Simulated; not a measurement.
**Simulated STM of Ni monolayer on Be(0001), started ferromagnetic**

What would an STM show on Ni monolayer on Be(0001), started ferromagnetic at several biases?

Program: an electronic-structure code. Level of theory: plane-wave DFT, PBE, built-in PAW, in the first sound run; inputs show where later runs differ. Results are calculated unless marked as measured.

### Step 1. The structure

The cell holds 10 atoms: 8 Be and 2 Ni. Its edges and angles: a = 4.580 Å, b = 2.290 Å, c = 24.177 Å, α = 90.0°, β = 90.0°, γ = 60.0°. Vacuum lies along c.

### Step 2. Relaxing the slab

The structure is relaxed first, because levels and dipoles at a surface follow the positions of the outer atoms.

Contents of input.yaml:

```yaml
crystal:
  lattice:
    - [4.58, 0.0, 0.0]
    - [1.145, 1.9831981747, 0.0]
    - [0.0, 0.0, 24.17686]
  atoms:
    - { symbol: Be, position: [0.0, 0.0, 0.3515758457] }
    - { symbol: Be, position: [0.5, 0.0, 0.3515758457] }
    - { symbol: Be, position: [0.33333333, 0.66666667, 0.4257879228] }
    - { symbol: Be, position: [0.83333333, 0.66666667, 0.4257879228] }
    - { symbol: Be, position: [0.0, 0.0, 0.5] }
    - { symbol: Be, position: [0.5, 0.0, 0.5] }
    - { symbol: Be, position: [0.33333333, 0.66666667, 0.5742120772] }
    - { symbol: Be, position: [0.83333333, 0.66666667, 0.5742120772] }
    - { symbol: Ni, position: [0.0, 0.0, 0.6484241543], spin: 3.0 }
    - { symbol: Ni, position: [0.5, 0.0, 0.6484241543], spin: 3.0 }
magnetization:
  spin_polarized: true
kpoints:
  mp_grid: { grid: [7, 14, 1] }
hamiltonian:
  xc: pbe
scf:
  occupations: { method: fermi_dirac, width: 0.1 }
  convergence: { dr2_threshold: 1.0e-08 }
efield:
  axis: 3
  dipole_correction: true
  ramp_position: 0.97
  ramp_width: 0.06
relax:
  f_tol: 0.015
  max_steps: 90
  constraints: [{ sites: [0, 1, 2, 3] }]
output:
  write_potential: true
  write_density: true
  volumetric_format: npy
```

Run with:

```bash
$ dft run input.yaml --threads 4 --pin off --max-ram 6144MiB --backend cpu --events-out ev --progress --plain --runs-dir out
```

Numbers of over 12 decimals in the logs are rounded to 6 here.

What it wrote:

```text
Warning: where an SCF of this run starts from atoms to list the orders of its open shells, Ni (sites 8, 9, from 0) starts with 2.00 μB on its 3d shell, in the place of the 3.00 μB that the deck gives it: its open shells can hold no more by Hund's first rule. To start from spheres of the given moment, type scf.initial_density.shell_occupations: []
Engine: dft, x86_64-unknown-linux-gnu
Pseudopotentials: kind: paw
Pseudopotential: Be, paw, valence charge 2, recommended cutoff 420 eV (normal), Be.paw
Pseudopotential: Ni, paw, valence charge 18, recommended cutoff 420 eV (normal), Ni.paw
Functional definition: PBE
  parameter kappa = 0.804
  parameter beta = 0.066725
  exchange = pbe_x(kappa = kappa, mu = beta*pi^2/3)
  correlation = pbe_c(beta = beta)
Crystal: 10 atoms, lattice volume = 219.600 Å³
Basis set: ecut = 420 eV, 4315 PW (Γ), exchange–correlation on 64×32×324 points (8 copies of the dense FFT grid, shifted against one another)
Bands: 39, of which v1, the nominal top of the filled ones, is band 26 counted from 1 (25 counted from 0)
Symmetry: 4 space group operations
k-points: 32 of 98 (time reversal used)
Non-local potential: Be, projectors of the file, l = 0: 2, l = 1: 2, l = 2: 1
Non-local potential: Ni, projectors of the file, l = 0: 3, l = 1: 2, l = 2: 3, l = 3: 1
PAW form: soft (Blöchl's): semilocal exchange-correlation on the pseudo side does not see the compensation charge
PAW one-centre angular grid: Be, 110 points (default); XC on 64 Gauss nodes
PAW one-centre angular grid: Ni, 590 points (default); XC on 64 Gauss nodes
Initial density: superposition of atomic densities (neutral atoms: chi_scale 0, normalization atom)
Starting moments: Σ|m| = 6 μB on 2 of 10 sites
Initial wavefunctions: pseudopotential atomic-orbital guess
Functional: x = pbe(κ = 0.804, μ = 0.219515), c = pbe(β = 0.066725)
SCF iter   1: F=—  HF=-12419.603486 eV  |F-HF|=—  |Δ(HF+E_count)|=         —  Δρ=4.50e-2 (↑4.50e-2 ↓1.84e-2)  dr2=3.20e1  dr2_m=5.64e-1  M=2.953 μB ∫|m|=3.212 μB  β_m=1.00  ethr=3.10e-3  p=0.000 e·Å  D=3.61e-7 V/Å  ΔV_dip=-0.00 eV  dr2_dipole=6.17e0  V_vac-E_F(+/−)=8.33/8.33 eV  ⟨swp⟩=13.9  Hψ=19860  notcnv=0  defer=47
Mixer restart at iter 1: flushing history
efield: sawtooth ramp at fractional position 0.9700 (set: `efield.ramp_position`, or a place that a band, a saddle search or an elastic batch's reference lends), width 0.0600; the density the first Hamiltonian is built on has a dipole p = 0.000 e·Å; the dipole correction subtracts the counter field D = 3.61e-7 V/Å, which shifts the + side's vacuum level by -0.00 eV against the − side's; the planar-averaged density in the ramp window peaks in size at 1.3e-5 e/Å³
preconditioner: auto → LDOS  [metal: Δε(μ)=0.056 eV  Ē_g=8.349 eV  σ=0.100 eV  W_gap=0.14  n_scr=38 (ndim 8)  ℏωp=15.0 eV  f_vac=0.530  D(μ)=4.78/eV (n_scr^D=32)]
spin=Collinear: LDOS preconditioning applied to the charge; magnetization (m = ρ↑ − ρ↓) channel mixes plain (no charge-response kernel on spin).
SCF iter   2: F=—  HF=-12418.175266 eV  |F-HF|=—  |Δ(HF+E_count)|=    1.43e0  Δρ=2.29e-2 (↑2.29e-2 ↓1.01e-2)  dr2=1.31e1  dr2_m=1.26e-1  M=2.511 μB ∫|m|=2.990 μB  β_m=0.47  ethr=3.10e-3  p=0.004 e·Å  D=3.03e-3 V/Å  ΔV_dip=-0.07 eV  dr2_dipole=2.84e0  V_vac-E_F(+/−)=7.08/7.15 eV  ⟨swp⟩=2.8  Hψ=4464  notcnv=0  defer=169
density mixer auto → msr1: a metal under ldos (density of states about μ 1.42 of a free-electron gas's, 38 screened modes)
SCF iter   3: F=—  HF=-12418.648791 eV  |F-HF|=—  |Δ(HF+E_count)|=   4.74e-1  Δρ=1.08e-2 (↑1.08e-2 ↓5.50e-3)  dr2=3.33e-1  dr2_m=1.11e-1  M=1.601 μB ∫|m|=2.313 μB  β_m=0.59  ethr=3.10e-3  p=0.013 e·Å  D=1.07e-2 V/Å  ΔV_dip=-0.26 eV  dr2_dipole=3.39e-2  V_vac-E_F(+/−)=5.17/5.43 eV  ⟨swp⟩=3.9  Hψ=4526  notcnv=0  defer=167
SCF iter   4: F=—  HF=-12419.330456 eV  |F-HF|=—  |Δ(HF+E_count)|=   6.82e-1  Δρ=1.50e-2 (↑5.00e-3 ↓1.50e-2)  dr2=2.20e-1  dr2_m=1.98e-1  M=1.210 μB ∫|m|=1.772 μB  β_m=0.80  ethr=6.40e-4  p=0.008 e·Å  D=6.54e-3 V/Å  ΔV_dip=-0.16 eV  dr2_dipole=2.64e-2  V_vac-E_F(+/−)=5.07/5.22 eV  ⟨swp⟩=2.7  Hψ=4295  notcnv=0  defer=199
SCF iter   5: F=—  HF=-12419.695427 eV  |F-HF|=—  |Δ(HF+E_count)|=         —  Δρ=2.34e-2 (↑2.34e-2 ↓1.85e-2)  dr2=2.19e-1  dr2_m=8.78e-1  M=0.617 μB ∫|m|=0.973 μB  β_m=0.80  ethr=4.23e-4  p=0.017 e·Å  D=1.36e-2 V/Å  ΔV_dip=-0.33 eV  dr2_dipole=9.47e-2  V_vac-E_F(+/−)=4.97/5.30 eV  ⟨swp⟩=2.9  Hψ=4503  notcnv=0  defer=197
SCF iter   6: F=—  HF=-12419.827379 eV  |F-HF|=—  |Δ(HF+E_count)|=   1.32e-1  Δρ=1.86e-2 (↑1.86e-2 ↓3.37e-3)  dr2=5.50e-1  dr2_m=1.38e-1  M=0.365 μB ∫|m|=0.528 μB  β_m=0.89  ethr=4.21e-4  p=0.015 e·Å  D=1.21e-2 V/Å  ΔV_dip=-0.29 eV  dr2_dipole=6.52e-3  V_vac-E_F(+/−)=4.87/5.16 eV  ⟨swp⟩=3.3  Hψ=5420  notcnv=0  defer=202
SCF iter   7: F=—  HF=-12419.663660 eV  |F-HF|=—  |Δ(HF+E_count)|=   1.64e-1  Δρ=2.04e-3 (↑1.28e-3 ↓2.04e-3)  dr2=2.93e-2  dr2_m=1.68e-3  M=0.123 μB ∫|m|=0.148 μB  β_m=0.79  ethr=4.21e-4  p=0.009 e·Å  D=7.75e-3 V/Å  ΔV_dip=-0.19 eV  dr2_dipole=7.61e-4  V_vac-E_F(+/−)=4.99/5.18 eV  ⟨swp⟩=2.5  Hψ=4568  notcnv=0  defer=209
SCF iter   8: F=—  HF=-12419.658787 eV  |F-HF|=—  |Δ(HF+E_count)|=   4.87e-3  Δρ=1.27e-3 (↑1.27e-3 ↓7.42e-4)  dr2=4.73e-3  dr2_m=1.77e-3  M=0.096 μB ∫|m|=0.127 μB  β_m=0.83  ethr=5.64e-5  p=0.015 e·Å  D=1.26e-2 V/Å  ΔV_dip=-0.30 eV  dr2_dipole=1.38e-3  V_vac-E_F(+/−)=4.90/5.20 eV  ⟨swp⟩=2.6  Hψ=4563  notcnv=0  defer=217
SCF iter   9: F=—  HF=-12419.659273 eV  |F-HF|=—  |Δ(HF+E_count)|=   4.86e-4  Δρ=1.23e-3 (↑1.23e-3 ↓5.10e-4)  dr2=1.01e-3  dr2_m=1.47e-3  M=0.055 μB ∫|m|=0.074 μB  β_m=0.78  ethr=9.09e-6  p=0.012 e·Å  D=9.85e-3 V/Å  ΔV_dip=-0.24 eV  dr2_dipole=2.86e-6  V_vac-E_F(+/−)=4.97/5.20 eV  ⟨swp⟩=2.4  Hψ=3914  notcnv=0  defer=216
SCF iter  10: F=—  HF=-12419.659124 eV  |F-HF|=—  |Δ(HF+E_count)|=   1.50e-4  Δρ=3.77e-4 (↑3.77e-4 ↓1.21e-4)  dr2=1.30e-4  dr2_m=1.16e-4  M=0.021 μB ∫|m|=0.027 μB  β_m=0.81  ethr=1.94e-6  p=0.013 e·Å  D=1.05e-2 V/Å  ΔV_dip=-0.25 eV  dr2_dipole=8.70e-6  V_vac-E_F(+/−)=4.97/5.22 eV  ⟨swp⟩=2.6  Hψ=4134  notcnv=0  defer=216
SCF iter  11: F=—  HF=-12419.659139 eV  |F-HF|=—  |Δ(HF+E_count)|=   1.49e-5  Δρ=8.29e-5 (↑7.78e-5 ↓8.29e-5)  dr2=1.06e-5  dr2_m=1.27e-5  M=0.008 μB ∫|m|=0.010 μB  β_m=0.91  ethr=2.50e-7  p=0.012 e·Å  D=1.02e-2 V/Å  ΔV_dip=-0.25 eV  dr2_dipole=3.57e-6  V_vac-E_F(+/−)=4.98/5.22 eV  ⟨swp⟩=2.7  Hψ=4397  notcnv=0  defer=216
[...]
SCF iter   5: F=—  HF=-12419.660621 eV  |F-HF|=—  |Δ(HF+E_count)|=   4.49e-6  Δρ=3.89e-5 (↑3.89e-5 ↓3.71e-5)  dr2=6.48e-6  dr2_m=2.71e-7  M=0.001 μB ∫|m|=0.001 μB  β_m=0.50  ethr=5.39e-8  p=0.012 e·Å  D=9.71e-3 V/Å  ΔV_dip=-0.23 eV  dr2_dipole=1.33e-8  V_vac-E_F(+/−)=4.98/5.22 eV  ⟨swp⟩=3.3  Hψ=4557  notcnv=0  defer=222
SCF iter   6: F=—  HF=-12419.660619 eV  |F-HF|=—  |Δ(HF+E_count)|=   2.03e-6  Δρ=9.62e-6 (↑6.48e-6 ↓9.62e-6)  dr2=7.05e-7  dr2_m=9.46e-8  M=0.001 μB ∫|m|=0.001 μB  β_m=0.47  ethr=1.25e-8  p=0.012 e·Å  D=9.68e-3 V/Å  ΔV_dip=-0.23 eV  dr2_dipole=1.68e-7  V_vac-E_F(+/−)=4.98/5.22 eV  ⟨swp⟩=2.0  Hψ=3404  notcnv=0  defer=222
SCF iter   7: F=—  HF=-12419.660619 eV  |F-HF|=—  |Δ(HF+E_count)|=   2.20e-7  Δρ=5.38e-6 (↑5.38e-6 ↓4.55e-6)  dr2=9.21e-8  dr2_m=4.64e-8  M=0.000 μB ∫|m|=0.001 μB  β_m=0.74  ethr=1.36e-9  p=0.012 e·Å  D=9.68e-3 V/Å  ΔV_dip=-0.23 eV  dr2_dipole=2.60e-8  V_vac-E_F(+/−)=4.98/5.22 eV  ⟨swp⟩=2.1  Hψ=3366  notcnv=0  defer=222
SCF iter   8: F=—  HF=-12419.660619 eV  |F-HF|=—  |Δ(HF+E_count)|=   2.39e-7  Δρ=3.66e-6 (↑2.91e-6 ↓3.66e-6)  dr2=4.62e-8  dr2_m=2.10e-8  M=0.000 μB ∫|m|=0.000 μB  β_m=0.87  ethr=1.77e-10  p=0.012 e·Å  D=9.69e-3 V/Å  ΔV_dip=-0.23 eV  dr2_dipole=1.91e-8  V_vac-E_F(+/−)=4.98/5.22 eV  ⟨swp⟩=2.3  Hψ=4016  notcnv=0  defer=222
SCF iter   9: F=—  HF=-12419.660619 eV  |F-HF|=—  |Δ(HF+E_count)|=   2.47e-8  Δρ=1.87e-6 (↑1.20e-6 ↓1.87e-6)  dr2=1.83e-8  dr2_m=3.35e-9  M=0.000 μB ∫|m|=0.000 μB  β_m=0.90  ethr=8.88e-11  p=0.012 e·Å  D=9.69e-3 V/Å  ΔV_dip=-0.23 eV  dr2_dipole=7.79e-9  V_vac-E_F(+/−)=4.98/5.22 eV  ⟨swp⟩=1.8  Hψ=3094  notcnv=0  defer=222
SCF iter  10: F=—  HF=-12419.660619 eV  |F-HF|=—  |Δ(HF+E_count)|=   4.97e-8  Δρ=3.09e-7 (↑3.09e-7 ↓2.74e-7)  dr2=1.54e-9  dr2_m=4.85e-11  M=0.000 μB ∫|m|=0.000 μB  β_m=0.88  ethr=3.53e-11  p=0.012 e·Å  D=9.69e-3 V/Å  ΔV_dip=-0.23 eV  dr2_dipole=1.31e-10  V_vac-E_F(+/−)=4.98/5.22 eV  ⟨swp⟩=1.8  Hψ=3059  notcnv=0  defer=222
SCF iter  11: F=-12419.660619 eV  HF=-12419.660619 eV  |F-HF|=7.84e-10  |Δ(HF+E_count)|=   7.46e-9  Δρ=1.03e-7 (↑7.02e-8 ↓1.03e-7)  dr2=1.69e-10  dr2_m=4.95e-12  M=0.000 μB ∫|m|=0.000 μB  ethr=2.95e-12  p=0.012 e·Å  D=9.69e-3 V/Å  ΔV_dip=-0.23 eV  dr2_dipole=3.89e-11  V_vac-E_F(+/−)=4.98/5.22 eV  ⟨swp⟩=6.3  Hψ=14475  notcnv=0
the starting moments were not kept: the SCF closed with an absolute magnetisation of 7.7e-6 μB, where they sum to 6 μB in size (2 sites). That is at most 0.1 of that sum. Measured as dr2_m measures the in/out step, that magnetisation stands 4.5e-11 eV from none, at or under the dr2_threshold of 1.0e-8 eV: it is no larger than a step whose dr2_m would equal this threshold.
SCF 3 converged in 11 iterations: F = -12419.660619 eV  dr2 = 1.69e-10
relax step   3: F+E_penalty+E_count = -12419.66061922 eV  Δ(F+E_penalty+E_count) = -2.297e-4 eV  max|allowed force component| = 7.788e-3 eV/Å  Δτ_max = 0.0101 Å  (11 SCF iters, accepted)
NSCF: frozen V_eff on 32 k-points
the band table was solved once a step of the walk had ended and its energy, with any forces and stress, was formed, with the checks that follow a solve (15949 applications of the Hamiltonian). They found nothing against the state; the energy, forces and stress were not computed again (output.eigenvalues in the input reference)
WARN: The input density's exchange-correlation potential varies sharply where the density is thin. Do not read a vacuum level from v_tot or v_xc, or from such a field of the output density. On a cell that repeats whose density bears no net charge and no dipole along the vacuum's axis use v_es (v_loc + v_h of the components); under efield.dipole_correction with no amplitude use v_es + v_field, which holds any external [...]
SCF converged after 11 iterations
Magnetization: 0.0000 μB (26.0000 up, 26.0000 down)
Absolute magnetization: 0.0000 μB (∫|ρ↑−ρ↓|, with the PAW one-centre terms)
Spin contamination: 0.0000 ħ² per cell (⟨S²⟩ above its minimum at these occupations)
Per-site moments (μB) at R_I (Å): [(3.4840470005088464e-9, 0.919351), (3.4840470005088394e-9, 0.919351), (3.477259045459429e-8, 0.919351), (3.4772590454594256e-8, 0.919351), (1.0028256299623708e-7, 0.921544), (1.0028256299623695e-7, 0.921544), (6.35825941826505e-8, 0.921786), (6.358259418265058e-8, 0.921786), (2.5564798020242813e-6, 0.921786), (2.5564798020242804e-6, 0.921786)]
Free energy (F): -12419.660619 eV
Harris-Foulkes:  -12419.660619 eV  (|F-HF|=7.84e-10)
Internal energy: -12419.524731 eV  (E = F + TS)
E sigma→0 (E₀):  -12419.592675 eV
Entropy (-TS):   -0.135888 eV (-13.589 meV/atom)
Fermi energy:    0.964223 eV
Dipole field:    D = 0.009694 V/Å  (p = 0.011764 e·Å, saw-weighted, corrected)
Work function:   Φ+ = 4.9830 eV   Φ− = 5.2174 eV
Levels:          The Fermi level and band energies are counted from a zero that moves with the ramp; work functions are not
--- Per-component energies (eV) ---
  E_band       = -1244.329485
  E_kinetic    = 731.770057
  E_local      = -64426.732267  (includes V_loc(G=0)·N_el)
  E_nonlocal   = 1307.430953
  E_hartree    = 31295.176345
  E_xc         = -326.321446
  E_vxc        = -383.122953  (∫ρ·V_xc dr)
  E_paw        = -3736.435737  (= ΣΔE_a)
  E_vpaw       = -1062.907991  (= ΣTr[D̂ρ^β])
  E_aug_tail   = 0.000953  (compensation charges beyond the density's cutoff)
  E_efield     = 0.000057  (sawtooth field / dipole correction)
  E_vefield    = -1.123615  (∫n·V_field dr)
  E_ewald      = 22735.586354
  E_smearing   = -0.135888  (= −TS)
  E_closure    = -0.000000  (closes the sum)
  Σ components = -12419.660619   (vs F -12419.660619, Δ=0.00e0)
--- Forces (eV/Å), atoms counted from 1 ---
  atom   1  Be    -0.00000002     0.00000001    -0.08288641
  atom   2  Be    -0.00000002     0.00000001    -0.08288641
  atom   3  Be     0.00000002    -0.00000001     0.08337083
  atom   4  Be     0.00000002    -0.00000001     0.08337083
  atom   5  Be     0.00000000    -0.00000000     0.00128356
  atom   6  Be     0.00000000    -0.00000000     0.00128356
  atom   7  Be     0.00000000    -0.00000000    -0.00778763
  atom   8  Be     0.00000000    -0.00000000    -0.00778763
  atom   9  Ni    -0.00000001     0.00000000     0.00601667
  atom  10  Ni    -0.00000001     0.00000000     0.00601667
  max |Σ_I F_I| component: 5.96e-6 eV/Å
--- Band table (eV; the first three rows and the last of 64) ---
  k-point 0 ↑: bands = [... 22 lower, -0.2868, 0.0067, 0.4048, 0.5056, 0.5056, 1.2452, 1.8650, 3.6331, ... 9 higher]
  k-point 1 ↑: bands = [... 22 lower, -0.4960, -0.1002, 0.2584, 0.4806, 0.7722, 0.8003, 2.3917, 3.5872, ... 9 higher]
  k-point 2 ↑: bands = [... 22 lower, -0.5519, -0.3618, -0.0645, 0.4111, 0.8766, 1.4088, 2.9565, 3.8149, ... 9 higher]
  k-point 31 ↓: bands = [... 22 lower, 0.0935, 0.0935, 0.1999, 0.1999, 0.3916, 0.3916, 2.7536, 2.7536, ... 9 higher]
--- Relaxed structure (3 steps of the walk, 3 accepted, 0 SCFs on fresh bases) ---
  F+E_penalty+E_count = -12419.66061922 eV   max|allowed force component| = 7.788e-3 eV/Å
  atoms:
    - { symbol: Be, position: [0.0, 0.0, 0.351576] }
    - { symbol: Be, position: [0.5, 0, 0.351576] }
    - { symbol: Be, position: [0.33333333, 0.66666667, 0.425788] }
    - { symbol: Be, position: [0.83333333, 0.66666667, 0.425788] }
    - { symbol: Be, position: [-2.933952856660288e-9, 2.933952856660289e-9, 0.500273] }
    - { symbol: Be, position: [0.500000, 2.9339528566602886e-9, 0.500273] }
    - { symbol: Be, position: [0.333333, 0.666667, 0.575042] }
    - { symbol: Be, position: [0.833333, 0.666667, 0.575042] }
    - { symbol: Ni, position: [-8.330903684887481e-10, 8.330903684887483e-10, 0.649557] }
    - { symbol: Ni, position: [0.500000, 8.330903684887483e-10, 0.649557] }
```

The job ended after 41 s (4 threads of Intel Xeon Platinum 8375C at 2.90GHz (Ice Lake), shared host; peak memory 0.87 GiB; 2.6 min of CPU time).

Step by step:

| step | energy less that of the first step (eV) | largest force component (eV/Å) |
| --- | --- | --- |
| 1 | 0.0000 | 0.0569 |
| 2 | -0.0012 | 0.0306 |
| 3 | -0.0015 | 0.0078 |

The run keeps the 4 symmetry operations that it works with, so distortions that break them were not tested.

The atoms that moved most (Å):

| atom | dx | dy | dz | length |
| --- | --- | --- | --- | --- |
| Ni9 | 0.000 | 0.000 | 0.027 | 0.027 |
| Ni10 | 0.000 | 0.000 | 0.027 | 0.027 |
| Be7 | 0.000 | 0.000 | 0.020 | 0.020 |
| Be8 | 0.000 | 0.000 | 0.020 | 0.020 |
| Be5 | 0.000 | 0.000 | 0.007 | 0.007 |
| Be6 | 0.000 | 0.000 | 0.007 | 0.007 |

This step gave:

```yaml
energy_at_zero_smearing: -12419.5927 eV
work_function_upper_face: 4.983 eV
work_function_lower_face: 5.217 eV
dipole_along_the_normal: 0.01176 e·Å
step_between_the_vacuum_levels: -0.2343 eV
```

The relaxation took 3 steps and lowered the energy by 0.0015 eV; the largest force on the free atoms ends at 0.0078 eV/Å.

The work function of the upper face is 4.98 eV.

(Part 1 of 3 ends here.)

[Logs are printed without paths, hosts, clocks, repeated set-up lines and the standing remarks that a program may print on its own settings, such as how far it seeks lower states.]

[Hosts, paths, dates, database ids (printed as entryN), source tags and the programs' standing remarks are cut or masked in the printed files.]
